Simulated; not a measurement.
# linear Zn chain: period, moment and channels by functional

Wanted: the relaxed geometry and the open channels of the linear Zn chain, by several methods.

Calculated with an electronic-structure code; DFT PBE, plane waves, PAW; relaxation of a chain's period, in the first sound run; inputs show where later runs differ.

## (1) Set-up

The cell holds 1 atom: 1 Zn. Its edges and angles: a = 7.500 Å, b = 7.500 Å, c = 2.269 Å, α = 90.0°, β = 90.0°, γ = 90.0°. Vacuum lies along a and b. The structure's axis is c.

As a file:

```cif
data_structure
_symmetry_space_group_name_H-M 'P 1'
_symmetry_Int_Tables_number 1
_cell_length_a 7.5000
_cell_length_b 7.5000
_cell_length_c 2.2692
_cell_angle_alpha 90.000
_cell_angle_beta 90.000
_cell_angle_gamma 90.000
_cell_volume 127.64
loop_
_atom_site_label
_atom_site_type_symbol
_atom_site_fract_x
_atom_site_fract_y
_atom_site_fract_z
_atom_site_occupancy
Zn1 Zn 0.50000 0.50000 0.00000 1
```

## (2) The relaxed wire, level PBE, cutoff 420 eV

Band widths follow the bond lengths, so the chain is relaxed first. The atoms and the third cell vector are free; the box across stays fixed as vacuum. Moments are seeded so that a magnetic state can form if it lies lower. A Fermi-Dirac smearing is set since the result may be a metal. The pressure printed is a third of the stress's trace over the whole box, vacuum included; only the stress along the axis is relaxed.

Input file input.yaml:

```yaml
crystal:
  lattice:
    - [7.5, 0.0, 0.0]
    - [0.0, 7.5, 0.0]
    - [0.0, 0.0, 2.2692]
  atoms:
    - { symbol: Zn, position: [0.5, 0.5, 0.0], spin: 0.5 }
magnetization:
  spin_polarized: true
kpoints:
  mp_grid: { grid: [1, 1, 36] }
scf:
  occupations: { method: fermi_dirac, width: 0.05 }
hamiltonian:
  xc: pbe
relax:
  cell: { fix: [a, b, alpha, beta, gamma] }
  max_steps: 60
```

On the command line:

```
> dft run input.yaml --threads 4 --pin off --max-ram 8192MiB --backend cpu --events-out ev --progress --plain --runs-dir out
```

Numbers of over 12 decimals in the logs are rounded to 6 here.

Output:

```text
Engine: dft, aarch64-unknown-linux-gnu
Pseudopotentials: kind: paw
Pseudopotential: Zn, paw, valence charge 12, recommended cutoff 420 eV (normal), Zn.paw
Functional definition: PBE
  parameter kappa = 0.804
  parameter beta = 0.066725
  exchange = pbe_x(kappa = kappa, mu = beta*pi^2/3)
  correlation = pbe_c(beta = beta)
Crystal: 1 atoms, lattice volume = 127.643 Å³
Basis set: ecut = 420 eV, 2511 PW (Γ), exchange–correlation on 108×108×32 points (8 copies of the dense FFT grid, shifted against one another)
Bands: 11, of which v1, the nominal top of the filled ones, is band 6 counted from 1 (5 counted from 0)
Symmetry: 16 space group operations
Space group: P4/mmm (ITA 123), of the structure as read, at distance tolerance 5.0e-5 Å
Magnetic group: BNS 123.339 (UNI 999), of the structure as read, at distance tolerance 5.0e-5 Å
k-points: 19 of 36
Non-local potential: Zn, projectors of the file, l = 0: 2, l = 1: 2, l = 2: 3, l = 3: 1
PAW form: soft (Blöchl's): semilocal exchange-correlation on the pseudo side does not see the compensation charge
PAW one-centre angular grid: Zn, 590 points (default); XC on 64 Gauss nodes
Initial density: superposition of atomic densities (neutral atoms: chi_scale 0, normalization atom)
Starting moments: Σ|m| = 0.5 μB on 1 of 1 site
Initial wavefunctions: pseudopotential atomic-orbital guess
Functional: x = pbe(κ = 0.804, μ = 0.219515), c = pbe(β = 0.066725)
iter 1 solved again at ethr=1.92e-3 eV; its pass at ethr=3.10e-3 eV (dr2=2.30e-1 eV) is discarded
SCF iter   1: F=—  HF=-3317.908276 eV  |F-HF|=—  |Δ(HF+E_count)|=         —  Δρ=2.50e-2 (↑2.50e-2 ↓1.61e-2)  dr2=2.36e-1  dr2_m=4.51e-1  M=0.122 μB ∫|m|=0.122 μB  β_m=0.30  ethr=1.92e-3  ⟨swp⟩=1.0  Hψ=3357  notcnv=0
preconditioner: auto → LDOS  [metal: Δε(μ)=0.028 eV  Ē_g=11.253 eV  σ=0.050 eV  W_gap=0.14  n_scr=12 (ndim 8)  ℏωp=11.4 eV  f_vac=0.694  D(μ)=1.62/eV (n_scr^D=8)]
spin=Collinear: LDOS preconditioning applied to the charge; magnetization (m = ρ↑ − ρ↓) channel mixes plain (no charge-response kernel on spin).
SCF iter   2: F=—  HF=-3317.892221 eV  |F-HF|=—  |Δ(HF+E_count)|=   1.61e-2  Δρ=1.58e-2 (↑1.58e-2 ↓1.36e-2)  dr2=1.17e-1  dr2_m=2.30e-1  M=0.120 μB ∫|m|=0.120 μB  β_m=0.30  ethr=1.92e-3  ⟨swp⟩=2.6  Hψ=667  notcnv=0
SCF iter   3: F=—  HF=-3317.880699 eV  |F-HF|=—  |Δ(HF+E_count)|=   1.15e-2  Δρ=1.06e-2 (↑1.06e-2 ↓1.02e-2)  dr2=3.47e-2  dr2_m=1.18e-1  M=0.118 μB ∫|m|=0.118 μB  β_m=0.30  ethr=9.76e-4  ⟨swp⟩=2.0  Hψ=788  notcnv=0  defer=11
SCF iter   4: F=—  HF=-3317.883821 eV  |F-HF|=—  |Δ(HF+E_count)|=   3.12e-3  Δρ=7.71e-3 (↑7.00e-3 ↓7.71e-3)  dr2=4.25e-3  dr2_m=6.05e-2  M=0.110 μB ∫|m|=0.110 μB  β_m=0.30  ethr=2.89e-4  ⟨swp⟩=2.0  Hψ=565  notcnv=0  defer=20
SCF iter   5: F=—  HF=-3317.896398 eV  |F-HF|=—  |Δ(HF+E_count)|=   1.26e-2  Δρ=5.25e-3 (↑5.25e-3 ↓5.03e-3)  dr2=3.09e-4  dr2_m=3.09e-2  M=0.109 μB ∫|m|=0.109 μB  β_m=0.30  ethr=3.54e-5  ⟨swp⟩=2.2  Hψ=792  notcnv=0  defer=20
SCF iter   6: F=—  HF=-3317.898005 eV  |F-HF|=—  |Δ(HF+E_count)|=   1.61e-3  Δρ=3.73e-3 (↑3.73e-3 ↓3.62e-3)  dr2=1.37e-4  dr2_m=1.57e-2  M=0.110 μB ∫|m|=0.110 μB  β_m=0.30  ethr=2.58e-6  ⟨swp⟩=2.0  Hψ=666  notcnv=0  defer=20
SCF iter   7: F=—  HF=-3317.898944 eV  |F-HF|=—  |Δ(HF+E_count)|=   9.39e-4  Δρ=2.63e-3 (↑2.62e-3 ↓2.63e-3)  dr2=2.23e-5  dr2_m=8.05e-3  M=0.111 μB ∫|m|=0.112 μB  β_m=0.30  ethr=1.14e-6  ⟨swp⟩=2.9  Hψ=754  notcnv=0  defer=20
SCF iter   8: F=—  HF=-3317.899375 eV  |F-HF|=—  |Δ(HF+E_count)|=   4.31e-4  Δρ=1.89e-3 (↑1.86e-3 ↓1.89e-3)  dr2=1.32e-6  dr2_m=4.13e-3  M=0.113 μB ∫|m|=0.114 μB  β_m=0.30  ethr=1.86e-7  ⟨swp⟩=2.2  Hψ=642  notcnv=0  defer=20
Mixer restart at iter 8: flushing history
spin-set hold released at iteration 8 (site moments contracting): the magnetisation degrees of freedom join the quasi-Newton model from the next iteration; the mixer history was flushed
SCF iter   9: F=—  HF=-3317.899610 eV  |F-HF|=—  |Δ(HF+E_count)|=   2.36e-4  Δρ=1.36e-3 (↑1.34e-3 ↓1.36e-3)  dr2=8.14e-7  dr2_m=2.12e-3  M=0.115 μB ∫|m|=0.117 μB  β_m=0.65  ethr=1.10e-8  ⟨swp⟩=2.1  Hψ=646  notcnv=0  defer=20
SCF iter  10: F=—  HF=-3317.899916 eV  |F-HF|=—  |Δ(HF+E_count)|=   3.06e-4  Δρ=5.31e-5 (↑5.14e-5 ↓5.31e-5)  dr2=2.40e-7  dr2_m=3.13e-6  M=0.123 μB ∫|m|=0.128 μB  β_m=0.82  ethr=6.79e-9  ⟨swp⟩=3.5  Hψ=936  notcnv=0  defer=20
SCF iter  11: F=—  HF=-3317.899912 eV  |F-HF|=—  |Δ(HF+E_count)|=   3.94e-6  Δρ=4.13e-5 (↑4.13e-5 ↓3.86e-5)  dr2=1.54e-7  dr2_m=1.84e-6  M=0.127 μB ∫|m|=0.133 μB  β_m=0.91  ethr=8.33e-10  ⟨swp⟩=5.2  Hψ=1414  notcnv=0
SCF iter  12: F=—  HF=-3317.899936 eV  |F-HF|=—  |Δ(HF+E_count)|=   2.39e-5  Δρ=3.59e-5 (↑2.26e-5 ↓3.59e-5)  dr2=1.84e-6  dr2_m=2.97e-7  M=0.133 μB ∫|m|=0.139 μB  β_m=0.73  ethr=8.33e-10  ⟨swp⟩=5.2  Hψ=1485  notcnv=0
SCF iter  13: F=—  HF=-3317.899938 eV  |F-HF|=—  |Δ(HF+E_count)|=   1.89e-6  Δρ=1.23e-5 (↑1.23e-5 ↓6.77e-6)  dr2=1.12e-7  dr2_m=6.81e-8  M=0.135 μB ∫|m|=0.141 μB  β_m=0.78  ethr=1.29e-9  ⟨swp⟩=2.7  Hψ=735  notcnv=0  defer=20
SCF iter  14: F=—  HF=-3317.899938 eV  |F-HF|=—  |Δ(HF+E_count)|=   6.05e-7  Δρ=2.35e-6 (↑2.35e-6 ↓1.61e-6)  dr2=2.33e-9  dr2_m=3.67e-9  M=0.136 μB ∫|m|=0.142 μB  β_m=0.89  ethr=8.33e-10  ⟨swp⟩=4.1  Hψ=1254  notcnv=0
SCF iter  15: F=-3317.899938 eV  HF=-3317.899938 eV  |F-HF|=3.23e-10  |Δ(HF+E_count)|=   4.03e-8  Δρ=1.93e-7 (↑1.93e-7 ↓1.28e-7)  dr2=1.08e-10  dr2_m=1.11e-11  M=0.136 μB ∫|m|=0.142 μB  ethr=1.94e-11  ⟨swp⟩=3.8  Hψ=1105  notcnv=0
SCF 1 converged in 15 iterations: F = -3317.899938 eV  dr2 = 1.08e-10
  greatest PAW one-centre occupation: 0.986 electrons in one spin orbital (limit 2), on the Zn atom at site 0 (counted from 0), in its partial waves of l = 2
relax step   1: F+E_penalty+E_count = -3317.89993824 eV  Δ(F+E_penalty+E_count) = +0.000e0 eV  max|allowed force component| = 0.000e0 eV/Å  Δτ_max = 0.0000 Å  P = +1.362 GPa  Ω = 127.643 Å³  fix = [a, b, alpha, beta, gamma]  reactions: a -0.005, b -0.005 GPa  (15 SCF iters, dr2 threshold 1.00e-7 eV, accepted)
Crystal: 1 atoms, lattice volume = 131.787 Å³
Basis set: ecut = 420 eV, 2551 PW (Γ), exchange–correlation on 108×108×32 points (8 copies of the dense FFT grid, shifted against one another)
Initial density: handed on by an earlier stage of this run
Starting moments: Σ|m| = 0.5 μB on 1 of 1 site; this step starts from the density that it was given
Initial wavefunctions: those handed on with the density
iter 1 solved again at ethr=2.34e-5 eV; its pass at ethr=3.10e-3 eV (dr2=2.80e-3 eV) is discarded
[...]
relax step   5: F+E_penalty+E_count = -3318.07358498 eV  Δ(F+E_penalty+E_count) = -1.214e-3 eV  max|allowed force component| = 0.000e0 eV/Å  Δτ_max = 0.0000 Å  P = -0.042 GPa  Ω = 143.704 Å³  energy of the carried Pulay correction = -8.975e-4 eV  fix = [a, b, alpha, beta, gamma]  reactions: a -0.091, b -0.091 GPa  (8 SCF iters, dr2 threshold 1.00e-7 eV, accepted)
[...]
relax step   6: F+E_penalty+E_count = -3318.07363625 eV  Δ(F+E_penalty+E_count) = -5.127e-5 eV  max|allowed force component| = 0.000e0 eV/Å  Δτ_max = 0.0000 Å  P = -0.060 GPa  Ω = 144.091 Å³  energy of the carried Pulay correction = -9.177e-4 eV  fix = [a, b, alpha, beta, gamma]  reactions: a -0.092, b -0.092 GPa  (8 SCF iters, dr2 threshold 7.85e-9 eV, accepted)
[...]
relax step   7: F+E_penalty+E_count = -3318.07560611 eV  Δ(F+E_penalty+E_count) = -1.970e-3 eV  max|allowed force component| = 0.000e0 eV/Å  Δτ_max = 0.0000 Å  P = -0.040 GPa  Ω = 144.091 Å³  fix = [a, b, alpha, beta, gamma]  reactions: a -0.087, b -0.087 GPa  stress off target by 5.40e-2 GPa on what of the cell is left free  SCF on the basis re-selected at this cell (its energy is not comparable with the rows above)  (11 SCF iters)
[...]
relax step   8: F+E_penalty+E_count = -3318.07566238 eV  Δ(F+E_penalty+E_count) = -5.626e-5 eV  max|allowed force component| = 0.000e0 eV/Å  Δτ_max = 0.0000 Å  P = -0.057 GPa  Ω = 144.488 Å³  energy of the carried Pulay correction = -1.917e-5 eV  fix = [a, b, alpha, beta, gamma]  reactions: a -0.088, b -0.088 GPa  (7 SCF iters, dr2 threshold 7.29e-9 eV, accepted)
iter 1 solved again at ethr=3.44e-6 eV; its pass at ethr=3.10e-3 eV (dr2=4.13e-4 eV) is discarded
SCF iter   1: F=—  HF=-3318.075306 eV  |F-HF|=—  |Δ(HF+E_count)|=         —  Δρ=2.46e-5 (↑2.46e-5 ↓2.46e-5)  dr2=3.96e-7  dr2_m=1.09e-11  M=-0.000 μB ∫|m|=0.000 μB  β_m=0.30  ethr=3.44e-6  ⟨swp⟩=2.1  Hψ=3518  notcnv=0
eigensolver tolerance schedule: the retry pair's looser diagonalisation over-reported the residual by 1040.82 of it (diagonalisation noise at an unbounded share of the residual, at the tolerance the schedule requests for it); recorded, not acted on — ethr = c·dr2/N_el stays at c = 1.0e-1
preconditioner: auto → none  [insulator: Δε(μ)=0.162 eV  Ē_g=10.528 eV  σ=0.050 eV  W_gap=0.57  n_scr=12 (ndim 8)  ℏωp=10.7 eV  f_vac=0.707  D(μ)=0.64/eV (n_scr^D=4)  ε∞_Penn≈2.0]
SCF iter   2: F=—  HF=-3318.075473 eV  |F-HF|=—  |Δ(HF+E_count)|=   1.67e-4  Δρ=1.75e-5 (↑1.75e-5 ↓1.75e-5)  dr2=8.79e-8  dr2_m=8.05e-12  M=-0.000 μB ∫|m|=0.000 μB  β_m=0.35  ethr=3.30e-9  ⟨swp⟩=2.1  Hψ=675  notcnv=0
SCF iter   3: F=—  HF=-3318.075563 eV  |F-HF|=—  |Δ(HF+E_count)|=   9.01e-5  Δρ=1.10e-5 (↑1.10e-5 ↓1.10e-5)  dr2=3.03e-8  dr2_m=5.41e-12  M=-0.000 μB ∫|m|=0.000 μB  β_m=0.43  ethr=7.32e-10  ⟨swp⟩=2.9  Hψ=823  notcnv=0
SCF iter   4: F=—  HF=-3318.075616 eV  |F-HF|=—  |Δ(HF+E_count)|=   5.30e-5  Δρ=6.09e-6 (↑6.09e-6 ↓6.08e-6)  dr2=2.85e-8  dr2_m=3.25e-12  M=-0.000 μB ∫|m|=0.000 μB  β_m=0.71  ethr=2.52e-10  ⟨swp⟩=3.2  Hψ=844  notcnv=0
SCF iter   5: F=—  HF=-3318.075660 eV  |F-HF|=—  |Δ(HF+E_count)|=   4.39e-5  Δρ=1.43e-6 (↑1.43e-6 ↓1.43e-6)  dr2=5.02e-9  dr2_m=1.03e-12  M=-0.000 μB ∫|m|=0.000 μB  β_m=0.86  ethr=2.37e-10  ⟨swp⟩=3.1  Hψ=865  notcnv=0
SCF iter   6: F=—  HF=-3318.075673 eV  |F-HF|=—  |Δ(HF+E_count)|=   1.31e-5  Δρ=9.35e-8 (↑8.87e-8 ↓9.35e-8)  dr2=1.55e-10  dr2_m=1.78e-13  M=-0.000 μB ∫|m|=0.000 μB  β_m=0.85  ethr=4.18e-11  ⟨swp⟩=3.0  Hψ=682  notcnv=0
SCF iter   7: F=—  HF=-3318.075683 eV  |F-HF|=—  |Δ(HF+E_count)|=   9.67e-6  Δρ=1.31e-7 (↑1.25e-7 ↓1.31e-7)  dr2=2.01e-10  dr2_m=6.87e-14  M=-0.000 μB ∫|m|=0.000 μB  β_m=0.85  ethr=1.29e-12  ⟨swp⟩=3.7  Hψ=932  notcnv=0
SCF iter   8: F=—  HF=-3318.075683 eV  |F-HF|=—  |Δ(HF+E_count)|=   4.13e-9  Δρ=7.49e-8 (↑7.01e-8 ↓7.49e-8)  dr2=6.87e-11  dr2_m=4.12e-14  M=-0.000 μB ∫|m|=0.000 μB  β_m=0.93  ethr=1.29e-12  ⟨swp⟩=2.0  Hψ=476  notcnv=0
SCF iter   9: F=-3318.075683 eV  HF=-3318.075683 eV  |F-HF|=7.37e-11  |Δ(HF+E_count)|=   1.61e-9  Δρ=1.43e-8 (↑1.27e-8 ↓1.43e-8)  dr2=1.24e-12  dr2_m=7.88e-15  M=-0.000 μB ∫|m|=0.000 μB  ethr=1.00e-12  ⟨swp⟩=3.6  Hψ=1556  notcnv=0
the starting moments were not kept: the SCF closed with an absolute magnetisation of 2.0e-7 μB, where they sum to 0.5 μB in size (1 site). That is at most 0.1 of that sum. Measured as dr2_m measures the in/out step, that magnetisation stands 8.5e-15 eV from none, at or under the dr2_threshold of 1.0e-11 eV: it is no larger than a step whose dr2_m would equal this threshold.
SCF 9 converged in 9 iterations: F = -3318.075683 eV  dr2 = 1.24e-12
relax step   9: F+E_penalty+E_count = -3318.07568292 eV  Δ(F+E_penalty+E_count) = -2.054e-5 eV  max|allowed force component| = 0.000e0 eV/Å  Δτ_max = 0.0000 Å  P = -0.057 GPa  Ω = 144.488 Å³  fix = [a, b, alpha, beta, gamma]  reactions: a -0.089, b -0.089 GPa  stress off target by 6.93e-3 GPa on what of the cell is left free  SCF on the basis re-selected at this cell (its energy is not comparable with the rows above)  (9 SCF iters)
basis re-selected at this cell: Δ(F+E_penalty+E_count) = -2.054e-5 eV, ΔP = -0.000 GPa vs the last step (what re-selecting the basis moved, of the pressure what is left beyond the Pulay correction that the steps carried, after the strain that the cell walked since its last selection, with what the two solves' SCF thresholds leave and, on support functions, any second-order correction that the steps lacked; it is no measure of the basis error at this ecutwfc). This SCF's stress stands 6.93e-3 GPa from its target on what of the cell is left free (relax.cell.stress_tol is 5.00e-2 GPa) and its largest allowed force component is 0.00e0 eV/Å (relax.f_tol is 1.00e-2 eV/Å): [rest of the remark cut]
SCF converged after 9 iterations
Magnetization: -0.0000 μB (6.0000 up, 6.0000 down)
Absolute magnetization: 0.0000 μB (∫|ρ↑−ρ↓|, with the PAW one-centre terms)
Spin contamination: 0.0000 ħ² per cell (⟨S²⟩ above its minimum at these occupations)
Per-site moments (μB) at R_I (Å): [(-3.3972955896635195e-8, 1.059575)]
Free energy (F): -3318.075683 eV
Harris-Foulkes:  -3318.075683 eV  (|F-HF|=7.37e-11)
Internal energy: -3318.069598 eV  (E = F + TS)
E sigma→0 (E₀):  -3318.072640 eV
Entropy (-TS):   -0.006085 eV (-6.085 meV/atom)
Fermi energy:    -0.931784 eV
--- Per-component energies (eV) ---
  E_band       = -95.749549
  E_kinetic    = 129.577629
  E_local      = -3228.479034  (includes V_loc(G=0)·N_el)
  E_nonlocal   = 611.260570
  E_hartree    = 1417.008850
  E_xc         = -135.765168
  E_vxc        = -49.670923  (∫ρ·V_xc dr)
  E_paw        = -1825.140820  (= ΣΔE_a)
  E_vpaw       = -392.455179  (= ΣTr[D̂ρ^β])
  E_aug_tail   = -0.000365  (compensation charges beyond the density's cutoff)
  E_ewald      = -286.531260
  E_smearing   = -0.006085  (= −TS)
  E_closure    = 0.000000  (closes the sum)
  Σ components = -3318.075683   (vs F -3318.075683, Δ=0.00e0)
--- Forces (eV/Å), atoms counted from 1 ---
  atom   1  Zn     0.00000000    -0.00000000     0.00000000
  max |Σ_I F_I| component: 4.42e-29 eV/Å
--- Stress (GPa, compression-positive) ---
       -0.088553       0.000000       0.000000
        0.000000      -0.088553       0.000000
        0.000000       0.000000       0.006930
  P = ⅓ Tr σ = -0.0567 GPa (-0.567 kbar)
--- Relaxed structure (7 steps of the walk, 7 accepted, 2 SCFs on fresh bases) ---
  F+E_penalty+E_count = -3318.07568292 eV   max|allowed force component| = 0.000e0 eV/Å   (the final SCF, on the basis selected at the relaxed cell)
  cell:  # Å, volume = 144.4876 Å³
    - [7.5, 0.0, 0.0]
    - [0.0, 7.5, 0.0]
    - [0.0, 0.0, 2.568668]
  atoms:
    - { symbol: Zn, position: [0.5, 0.5, 0.0] }
```

Elapsed: 9.9 s, on 4 threads of Arm Neoverse V2, shared host; peak memory 0.41 GiB; 36 s of CPU time.

Relaxation path:

| step | energy less that of the first step (eV) | largest force component (eV/Å) | pressure (GPa) | volume (Å³) |
| --- | --- | --- | --- | --- |
| 1 | 0.0000 | 0.0000 | 1.36 | 127.64 |
| 2 | -0.0848 | 0.0000 | 0.85 | 131.79 |
| 3 | -0.1555 | 0.0000 | 0.31 | 138.01 |
| 4 | -0.1724 | 0.0000 | 0.03 | 142.35 |
| 5 | -0.1736 | 0.0000 | -0.04 | 143.70 |
| 6 | -0.1737 | 0.0000 | -0.06 | 144.09 |
| 7* | -0.1757 | 0.0000 | -0.04 | 144.09 |
| 8 | -0.1757 | 0.0000 | -0.06 | 144.49 |
| 9* | -0.1757 | 0.0000 | -0.06 | 144.49 |

Relaxation steps marked * repeat the geometry before them on a plane-wave basis chosen anew for their cell, so energy and pressure can jump there.

| cell as run | before | after | change |
| --- | --- | --- | --- |
| c (Å) | 2.269 | 2.569 | +13.2 % |

The relaxed structure:

```xyz
1
Lattice="7.5000 0.0000 0.0000 0.0000 7.5000 0.0000 0.0000 0.0000 2.5687" Properties=species:S:1:pos:R:3
Zn    3.7500    3.7500    0.0000
```

This step gave:

- energy at zero smearing: -3318.0726 eV
- cell length along the wire: 2.569 Å

The cell's length comes to 2.569 Å with no moment. That is +13 % against the start, more than a small adjustment.

The cell grew by 13.2 % in its periodic edges.

[end of part 1 of 3]

[Logs are printed without paths, hosts, clocks, repeated set-up lines and the standing remarks that a program may print on its own settings, such as how far it seeks lower states.]

[Hosts, paths, dates, database ids (printed as entryN), source tags and the programs' standing remarks are cut or masked in the printed files.]
